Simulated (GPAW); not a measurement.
## 2H-MoOS monolayer: simulated STM images

Wanted: filled- and empty-state images of 2H-MoOS monolayer, with its work function.

Main program and level: GPAW 26.7.0; GPAW, PAW setups; layer in a repeated cell with vacuum, relaxation of atoms and in-plane cell, in the first sound run; inputs show where later runs differ.

## (1) Starting point

The cell holds 3 atoms: 1 S, 1 Mo and 1 O. Its edges and angles: a = 3.004 Å, b = 3.004 Å, c = 20.862 Å, α = 90.0°, β = 90.0°, γ = 120.0°. Vacuum lies along c.

## (2) Relaxation

The atoms are relaxed first, since the surface dipole, and with it the work function, follows the positions of the outer layers.

File run.py:

```python
import json
import numpy as np
from ase import Atoms
from ase.filters import FrechetCellFilter
from ase.optimize import BFGS
from gpaw import GPAW, PW

slab = Atoms(
    ['S', 'Mo', 'O'],
    positions=[
        [-0.00000, 1.73427, 9.00000],
        [0.00000, 0.00000, 10.73903],
        [-0.00000, 1.73427, 11.86182]],
    cell=[[3.00385, 0.0, 0.0], [-1.50193, 2.60141, 0.0], [0.0, 0.0, 20.8618]],
    pbc=[True, True, True])

slab.calc = GPAW(mode=PW(600), xc='PBE', kpts={'size': (12, 12, 1), 'gamma': True},
                 occupations={'name': 'fermi-dirac', 'width': 0.05}, nbands='160%',
                 convergence={'density': 1e-05}, maxiter=200,
                 symmetry={'tolerance': 1e-3}, txt='slab.txt')
result = {}
# The in-plane cell is free; stress needs a cell that repeats along all three vectors
path = []
opt = BFGS(FrechetCellFilter(slab, mask=[1, 1, 0, 0, 0, 1]), maxstep=0.2)
opt.attach(lambda: path.append((slab.get_potential_energy(), slab.positions.tolist(), slab.get_forces().tolist())))
result['relaxed'] = bool(opt.run(fmax=0.02, steps=45))
result['path'] = path
result['cell'] = slab.cell.tolist()
print('in-plane lattice', slab.cell.cellpar().round(4)[[0, 1, 5]])
energy = slab.get_potential_energy()
fermi = slab.calc.get_fermi_level()
v = slab.calc.get_electrostatic_potential().mean((0, 1)) - fermi
n = slab.calc.get_pseudo_density().mean((0, 1))
L = slab.cell[2, 2]
z = np.arange(len(v)) * L / len(v)
low, high = slab.positions[:, 2].min(), slab.positions[:, 2].max()
below, above = np.interp([low - 6.8, high + 6.8], z, v)
slopes = [np.interp(x, z, np.gradient(v, z)) for x in (low - 6.8, high + 6.8)]
eps = np.array([[slab.calc.get_eigenvalues(k, s) for k in range(len(slab.calc.get_ibz_k_points()))]
                for s in range(slab.calc.get_number_of_spins())]) - fermi
top, bottom = eps[eps < 0].max(), eps[eps > 0].min()
dipole = slab.get_dipole_moment()[2]
print(f'energy {energy:.4f} eV, Fermi level {fermi:.4f} eV, dipole {dipole:.5f} e A')
print(f'potential 6.8 A off the faces, from the Fermi level: lower {below:.4f} eV, upper {above:.4f} eV')
print(f'slope of the potential there: lower {slopes[0]:.5f}, upper {slopes[1]:.5f} eV/A')
print(f'nearest levels on the mesh: {top:.4f} and {bottom:.4f} eV')
print('magnetic moment', round(slab.get_magnetic_moment(), 3))
result.update(energy=energy, fermi=fermi, dipole=dipole, below=below, above=above, slopes=slopes, edges=[top, bottom],
              z=z.tolist(), v=v.tolist(), n=n.tolist(), positions=slab.positions.tolist(),
              forces=slab.get_forces(apply_constraint=False).tolist(), moments=slab.get_magnetic_moments().tolist())
json.dump(result, open('result.json', 'w'))
```

The run is started by

```sh
OMP_NUM_THREADS=1 OPENBLAS_NUM_THREADS=1 python run.py
```

Log:

```text
Step          Energy          fmax
BFGS:    0      -24.296398        2.016839
BFGS:    1      -24.374424        0.971177
BFGS:    2      -24.396232        0.396748
BFGS:    3      -24.398533        0.219873
BFGS:    4      -24.398785        0.007254
in-plane lattice [  2.9827   2.9827 120.0001]
energy -24.3988 eV, Fermi level -1.4816 eV, dipole -0.09815 e A
potential 6.8 A off the faces, from the Fermi level: lower 5.0017 eV, upper 5.4955 eV
slope of the potential there: lower -0.11044, upper -0.11040 eV/A
nearest levels on the mesh: -0.5802 and 0.5991 eV
magnetic moment 0.0
```

Elapsed: 3.5 min, on 1 thread of Arm Neoverse V1, shared host; peak memory 0.36 GiB.

This run has no spin polarisation, although Mo can carry a moment.

This step gave:

```
dipole along the normal                    : -0.09815 e·Å
levels nearest the Fermi level on the mesh : -0.5802, 0.5991 eV from the Fermi level
```

Electrostatic potential energy of an electron (without an applied field's), less the Fermi level, planar mean against z:

z (Å), electrostatic potential energy of an electron (without an applied field's), less the Fermi level, planar mean (eV) and a bar from the least value:
```
        0        5.3 #############################
        1        5.1 #############################
        2        5.0 #############################
        3        4.9 #############################
        4        4.8 #############################
        5        4.7 #############################
        6        4.6 #############################
        7        4.4 ############################
        8        2.4 ##########################
        9      -22.4 
       10       -9.1 ##############
       11      -20.8 ##
       12       -8.1 ###############
       13        5.7 ##############################
       14        6.0 ##############################
       15        5.9 ##############################
       16        5.8 ##############################
       17        5.7 ##############################
       18        5.6 ##############################
       19        5.5 #############################
       20        5.3 #############################
```

Table of pseudo valence density, planar mean by z:

z (Å), pseudo valence density, planar mean (e/Å³) and a bar:
```
      5.5       0.00 
      6.0       0.00 
      6.5       0.00 
      7.0       0.00 
      7.5       0.02 
      8.0       0.11 ##
      8.5       0.37 #######
      9.0       0.44 #########
      9.5       0.56 ###########
     10.0       0.57 ###########
     10.5       1.49 ##############################
     11.0       1.25 #########################
     11.5       0.81 ################
     12.0       0.86 #################
     12.5       0.21 ####
     13.0       0.03 #
     13.5       0.00 
     14.0       0.00 
     14.5       0.00
```

The relaxation lowered the energy of the cell by 0.102 eV (energies extrapolated to zero smearing; the optimiser's log prints free energies). The largest force left on a free atom is 0.0059 eV/Å.

## (3) Plane waves, PBE

The work function is the vacuum plateau of the electrostatic potential less the Fermi level; a dipole layer lets the two faces have plateaus of their own.

This step: GPAW, PAW setups; slab in vacuum (GPAW 26.7.0).

The cell differs from the one that the last finished run ended in (c 20.862 → 20.789 Å).

File run.py:

```python
import json
import numpy as np
from ase import Atoms
from ase.dft.stm import STM
from gpaw import GPAW, PW

slab = Atoms(
    ['S', 'Mo', 'O'],
    positions=[
        [-0.00000, 1.72208, 9.00000],
        [0.00000, 0.00000, 10.63589],
        [-0.00000, 1.72208, 11.78889]],
    cell=[[2.98274, -0.0, 0.0], [-1.49137, 2.58313, 0.0], [0.0, 0.0, 20.7889]],
    pbc=[True, True, False])

slab.calc = GPAW(mode=PW(500), xc='PBE', kpts={'size': (12, 12, 1), 'gamma': True},
                 occupations={'name': 'fermi-dirac', 'width': 0.05}, nbands='160%',
                 convergence={'density': 1e-05}, maxiter=200,
                 poissonsolver={'dipolelayer': 'xy'},
                 symmetry={'tolerance': 1e-3}, txt='slab.txt')
result = {}
energy = slab.get_potential_energy()
fermi = slab.calc.get_fermi_level()
v = slab.calc.get_electrostatic_potential().mean((0, 1)) - fermi
n = slab.calc.get_pseudo_density().mean((0, 1))
L = slab.cell[2, 2]
z = np.arange(len(v)) * L / len(v)
low, high = slab.positions[:, 2].min(), slab.positions[:, 2].max()
below, above = np.interp([low - 6.8, high + 6.8], z, v)
slopes = [np.interp(x, z, np.gradient(v, z)) for x in (low - 6.8, high + 6.8)]
eps = np.array([[slab.calc.get_eigenvalues(k, s) for k in range(len(slab.calc.get_ibz_k_points()))]
                for s in range(slab.calc.get_number_of_spins())]) - fermi
top, bottom = eps[eps < 0].max(), eps[eps > 0].min()
dipole = slab.get_dipole_moment()[2]
print(f'energy {energy:.4f} eV, Fermi level {fermi:.4f} eV, dipole {dipole:.5f} e A')
print(f'potential 6.8 A off the faces, from the Fermi level: lower {below:.4f} eV, upper {above:.4f} eV')
print(f'slope of the potential there: lower {slopes[0]:.5f}, upper {slopes[1]:.5f} eV/A')
print(f'nearest levels on the mesh: {top:.4f} and {bottom:.4f} eV')
print('magnetic moment', round(slab.get_magnetic_moment(), 3))
result.update(energy=energy, fermi=fermi, dipole=dipole, below=below, above=above, slopes=slopes, edges=[top, bottom],
              z=z.tolist(), v=v.tolist(), n=n.tolist(), positions=slab.positions.tolist(),
              forces=slab.get_forces(apply_constraint=False).tolist(), moments=slab.get_magnetic_moments().tolist())

# Images need the states of the whole zone, up to time reversal
slab.calc = slab.calc.fixed_density(symmetry={'point_group': False}, txt='states.txt', nbands='280%',
                                    convergence={'bands': 'CBM+2.3'})
stm = STM(slab)
result['stm'] = []
for bias in [-1.5, 2.0]:
    height = high + 3.5
    current = stm.get_averaged_current(bias, height)
    x, y, h = stm.scan(bias, current)
    i, f = divmod(height / L * stm.ldos.shape[2], 1)
    I = abs((1 - f) * stm.ldos[:, :, int(i)] + f * stm.ldos[:, :, int(i) + 1])
    print(f'bias {bias} V: mean current at 3.5 A {current:.4e}, corrugation {np.ptp(h):.4f} A')
    result['stm'].append(dict(bias=bias, current=current, h=(h - high).tolist(), I=I.tolist()))
json.dump(result, open('result.json', 'w'))
```

Log:

```text
energy -24.0488 eV, Fermi level -1.4852 eV, dipole -0.07760 e A
potential 6.8 A off the faces, from the Fermi level: lower 4.3630 eV, upper 6.1825 eV
slope of the potential there: lower -0.00074, upper 0.00055 eV/A
nearest levels on the mesh: -0.5777 and 0.5958 eV
magnetic moment 0.0
bias -1.5 V: mean current at 3.5 A 1.4040e-06, corrugation 0.2397 A
bias 2.0 V: mean current at 3.5 A 9.1136e-06, corrugation 0.0988 A
```

It took 2.2 min on 1 thread; peak memory 0.5 GiB.

Numbers from this step:

```yaml
dipole_along_the_normal: -0.07760 e·Å
levels_nearest_the_fermi_level_on_the_mesh: -0.5777, 0.5958 eV from the Fermi level
upper_work_function: 6.183 eV
lower_work_function: 4.363 eV
corrugation_minus_1p5: 0.2397 Å
corrugation_2: 0.09883 Å
upper_ionisation_energy: 6.760 eV
```

Electrostatic potential energy of an electron (without an applied field's), less the Fermi level, planar mean against z:

z (Å), electrostatic potential energy of an electron (without an applied field's), less the Fermi level, planar mean (eV) and a bar from the least value:
```
        0        5.3 #############################
        1        4.4 ############################
        2        4.4 ############################
        3        4.4 ############################
        4        4.4 ############################
        5        4.4 ############################
        6        4.4 ############################
        7        4.3 ############################
        8        1.9 ##########################
        9      -22.8 
       10      -10.4 #############
       11      -18.9 ####
       12       -6.1 #################
       13        5.9 ##############################
       14        6.2 ##############################
       15        6.2 ##############################
       16        6.2 ##############################
       17        6.2 ##############################
       18        6.2 ##############################
       19        6.2 ##############################
       20        6.2 ##############################
```

The pseudo valence density, planar mean by z:

```tsv
z (Å)	pseudo valence density, planar mean (e/Å³)
5.5	5.6e-5
6.0	2.5e-4
6.5	0.00119
7.0	0.00589
7.5	0.0283
8.0	0.137
8.5	0.401
9.0	0.448
9.5	0.554
10.0	0.589
10.5	1.62
11.0	1.11
11.5	0.850
12.0	0.776
12.5	0.164
13.0	0.0241
13.5	0.00342
14.0	5.7e-4
14.5	1.0e-4
```

Tip height over the top atom over a1 and a2. Sample bias -1.5 V, constant current at the mean current 3.5 Å over the top atom.

Ten even steps from '0' (3.41 Å) to '9' (3.65 Å):
```
2223333773333222
1299445554499211
2398555555893222
3345553555433333
3345500554333443
3355303553334443
8755555578333333
9755555799322239
8345543894222249
3348433332222233
3399333322222233
3393334322222343
2222344322223443
1212344334334432
2212333399333321
2212333898333212
```
Columns: a1 from 0 to 0.938; rows upwards: a2 from 0 to 0.938.

Local density of states summed over the bias window over a1 and a2. Sample bias -1.5 V, constant height 3.5 Å over the top atom.

Values in units of 1e-6 arbitrary, 16 rows by 16 columns:
```
1.2 1.3 1.4 1.4 1.4 1.4 1.4 1.5 1.5 1.4 1.4 1.4 1.4 1.4 1.3 1.2
1.2 1.4 1.4 1.4 1.4 1.5 1.5 1.5 1.5 1.5 1.4 1.4 1.4 1.4 1.2 1.2
1.3 1.4 1.4 1.5 1.5 1.5 1.5 1.5 1.5 1.5 1.5 1.4 1.4 1.3 1.3 1.3
1.4 1.4 1.4 1.5 1.6 1.5 1.4 1.5 1.6 1.5 1.4 1.4 1.4 1.4 1.4 1.4
1.4 1.4 1.5 1.5 1.5 1.3 1.3 1.5 1.5 1.5 1.4 1.4 1.5 1.6 1.6 1.5
1.4 1.4 1.5 1.5 1.4 1.3 1.4 1.5 1.5 1.4 1.4 1.4 1.5 1.6 1.5 1.4
1.5 1.5 1.5 1.5 1.5 1.5 1.5 1.5 1.5 1.5 1.4 1.4 1.4 1.4 1.4 1.4
1.5 1.5 1.5 1.5 1.6 1.5 1.5 1.5 1.5 1.5 1.4 1.3 1.3 1.3 1.4 1.5
1.5 1.4 1.5 1.5 1.5 1.5 1.4 1.5 1.5 1.4 1.3 1.3 1.3 1.3 1.4 1.5
1.4 1.4 1.4 1.5 1.4 1.4 1.4 1.4 1.4 1.3 1.3 1.2 1.3 1.3 1.4 1.4
1.4 1.4 1.4 1.4 1.4 1.4 1.4 1.4 1.3 1.3 1.2 1.2 1.3 1.3 1.4 1.4
1.4 1.4 1.4 1.4 1.4 1.5 1.5 1.4 1.3 1.3 1.3 1.3 1.3 1.4 1.5 1.5
1.3 1.4 1.4 1.3 1.4 1.6 1.6 1.4 1.3 1.3 1.3 1.3 1.4 1.6 1.6 1.4
1.2 1.3 1.2 1.3 1.4 1.6 1.5 1.4 1.4 1.4 1.4 1.4 1.5 1.6 1.4 1.3
1.2 1.2 1.2 1.3 1.4 1.5 1.4 1.4 1.5 1.5 1.4 1.4 1.5 1.4 1.3 1.2
1.2 1.2 1.2 1.3 1.4 1.4 1.4 1.5 1.5 1.5 1.4 1.4 1.4 1.3 1.2 1.2
```
Columns: a1 from 0 to 0.938; rows upwards: a2 from 0 to 0.938.

Tip height over the top atom over a1 and a2. Sample bias 2 V, constant current at the mean current 3.5 Å over the top atom.

Ten even steps from '_' (3.432 Å) to '@' (3.530 Å):
```
==**####++++**@@@@**++++####**==
==##@@##**##@@@@@@##**##@@##==--
++####%%@@@@@@@@@@@@%%####++----
**++**@@@@%%**%%@@@@**++********
**++##@@%%____%%@@##++**##%%%%##
++**@@@@**__**@@@@**++##%%%%%%##
**@@@@@@%%%%@@@@@@**************
@@@@@@@@@@@@@@@@@@@@##++==++##@@
****##@@@@##****@@@@##++++##@@@@
++++**%%**++++**####**++**####**
**++####++**##**++++++++++++**##
**##@@##**##%%**==++**++==**%%##
++####++**%%%%**++####++**%%%%**
==**==--**%%%%**##@@##**%%%%**--
====----**####**@@@@**####**----
======++****++**@@**++****++====
```
Columns: a1 from 0 to 0.938; rows upwards: a2 from 0 to 0.938.

Local density of states summed over the bias window over a1 and a2. Sample bias 2 V, constant height 3.5 Å over the top atom.

Ten even steps from '_' (8.29 × 1e-6 arbitrary) to '@' (9.70 × 1e-6 arbitrary):
```
..++**++====++%%%%++====++**++..
::**##++++##@@@@@@##++++##**::__
==++++**%%@@@@@@@@%%**++++==....
++==++%%@@##++##@@%%++==++++++++
====##@@##::::##@@##====##@@@@##
==++@@@@++::++@@@@++==**%%@@%%**
++%%@@@@####@@@@%%++++++====++++
##%%@@@@@@@@@@%%####**--..--**##
++++##%%%%##++++##%%**::::**%%##
====++**++====++****==::==****++
====++++====**++--::::::::--++**
++++##++++##%%==..::==::..==%%##
==****==++@@@@==--****--==@@@@++
::++::..++@@%%++**%%**++%%@@++..
....__..++##**++####++**##++..__
....::==++====++##++====++==::..
```
Columns: a1 from 0 to 0.938; rows upwards: a2 from 0 to 0.938.

The layer is gapped, so the Fermi level lies somewhere inside the gap, set by smearing and numerics, and these work functions are no property of the material; the band edges below the vacuum level are. The potential is flat to 7.4e-4 eV/Å where it is read, so the vacuum is wide enough.

## (4) A changed run

One more run, with changed settings.

Edit run.py of step 3 so:

```diff
@@ -3,4 +3,3 @@
 from ase import Atoms
-from ase.dft.stm import STM
-from gpaw import GPAW, PW
+from gpaw import GPAW
 
@@ -15,5 +14,5 @@
 
-slab.calc = GPAW(mode=PW(500), xc='PBE', kpts={'size': (12, 12, 1), 'gamma': True},
+slab.calc = GPAW(mode='fd', h=0.4, xc='PBE', kpts={'size': (12, 12, 1), 'gamma': True},
                  occupations={'name': 'fermi-dirac', 'width': 0.05}, nbands='160%',
-                 convergence={'density': 1e-05}, maxiter=200,
+                 convergence={'density': 1e-05}, maxiter=75,
                  poissonsolver={'dipolelayer': 'xy'},
@@ -42,16 +41,2 @@
               forces=slab.get_forces(apply_constraint=False).tolist(), moments=slab.get_magnetic_moments().tolist())
-
-# Images need the states of the whole zone, up to time reversal
-slab.calc = slab.calc.fixed_density(symmetry={'point_group': False}, txt='states.txt', nbands='280%',
-                                    convergence={'bands': 'CBM+2.3'})
-stm = STM(slab)
-result['stm'] = []
-for bias in [-1.5, 2.0]:
-    height = high + 3.5
-    current = stm.get_averaged_current(bias, height)
-    x, y, h = stm.scan(bias, current)
-    i, f = divmod(height / L * stm.ldos.shape[2], 1)
-    I = abs((1 - f) * stm.ldos[:, :, int(i)] + f * stm.ldos[:, :, int(i) + 1])
-    print(f'bias {bias} V: mean current at 3.5 A {current:.4e}, corrugation {np.ptp(h):.4f} A')
-    result['stm'].append(dict(bias=bias, current=current, h=(h - high).tolist(), I=I.tolist()))
 json.dump(result, open('result.json', 'w'))
```

Log:

```text
energy -27.4622 eV, Fermi level -5.2190 eV, dipole -0.06559 e A
potential 6.8 A off the faces, from the Fermi level: lower 4.4491 eV, upper 5.9888 eV
slope of the potential there: lower 0.00000, upper 0.00000 eV/A
nearest levels on the mesh: -0.4727 and 0.4984 eV
magnetic moment 0.0
```

Wall time 14 s (1 thread); peak memory 0.15 GiB.

The run finished. A setting was moved off its sound value on purpose, so it serves as a test and not as the result.

The fault put into the input: a grid far too coarse (mode = "fd" and h = 0.4).

Side by side:

```tsv
quantity	this run	sound run	difference
dipole along the normal (e·Å)	-0.065590	-0.077605	0.0120
upper work function (eV)	5.9888	6.1825	-0.194
lower work function (eV)	4.4491	4.3630	0.0861
upper ionisation energy (eV)	6.4615	6.7602	-0.299
```

The two runs differ clearly in the dipole along the normal: -0.0656 e·Å against -0.0776 e·Å.

## (5) What came out

```yaml
work_function_upper_and_lower_face_fermi_level_placed_in_the_gap_by_the_smearing: 6.183 and 4.363 eV
ionisation_energy_from_the_upper_face_highest_filled_level_on_the_mesh: 6.76 eV
electron_affinity_from_the_upper_face_lowest_empty_kohn_sham_level_on_the_mesh: 5.59 eV
dipole_along_the_normal: -0.0776 e Å
corrugation_at_minus_1p5_v: 0.240 Å as printed, 0.085 Å or less without short-wave noise
corrugation_at_2_v: 0.0988 Å as printed, 0.031 Å or less without short-wave noise
```

At -1.5 V and 2 V GPAW's map carries short-wave noise, which can't be real at this height: without waves under 1.5 Å it spans 0.085 Å against 0.24 Å printed and 0.031 Å against 0.099 Å printed. The reading below uses the filtered value, which may still be too high. The corrugation at constant current is largest at -1.5 V, where the tip height varies by 0.085 Å over the cell. Negative sample bias images filled states, positive bias empty ones. The two faces differ by 1.8 eV, the step that the slab's dipole makes (e p/(ε0 A) gives 1.8 eV), so the dipole layer is needed. The levels nearest the Fermi level on the mesh lie 1.17 eV apart, so the slab is gapped there: the smearing puts the Fermi level inside the gap, and from either face the ionisation energy is the work function plus 0.58 eV. Both are Kohn-Sham levels on the mesh, and semilocal gaps are too small, so the affinity tends to come out too large and the ionisation energy too small. The images are of Tersoff-Hamann type: an s-wave tip, no tip-sample forces, heights closer than in a microscope. The relaxation of atoms and cell ran in a fully periodic cell without the dipole layer, so the atoms of this polar layer felt a small spurious field. Biases count from a Fermi level whose place in the gap is arbitrary, so only their reach past the band edges has a meaning. The layer's cell and atoms come from the relaxation; spin-orbit coupling and temperature are left out.

[Logs are printed without paths, hosts, clocks, repeated set-up lines and the standing remarks that a program may print on its own settings, such as how far it seeks lower states.]

[Hosts, paths, dates, database ids (printed as entryN), source tags and the programs' standing remarks are cut or masked in the printed files.]
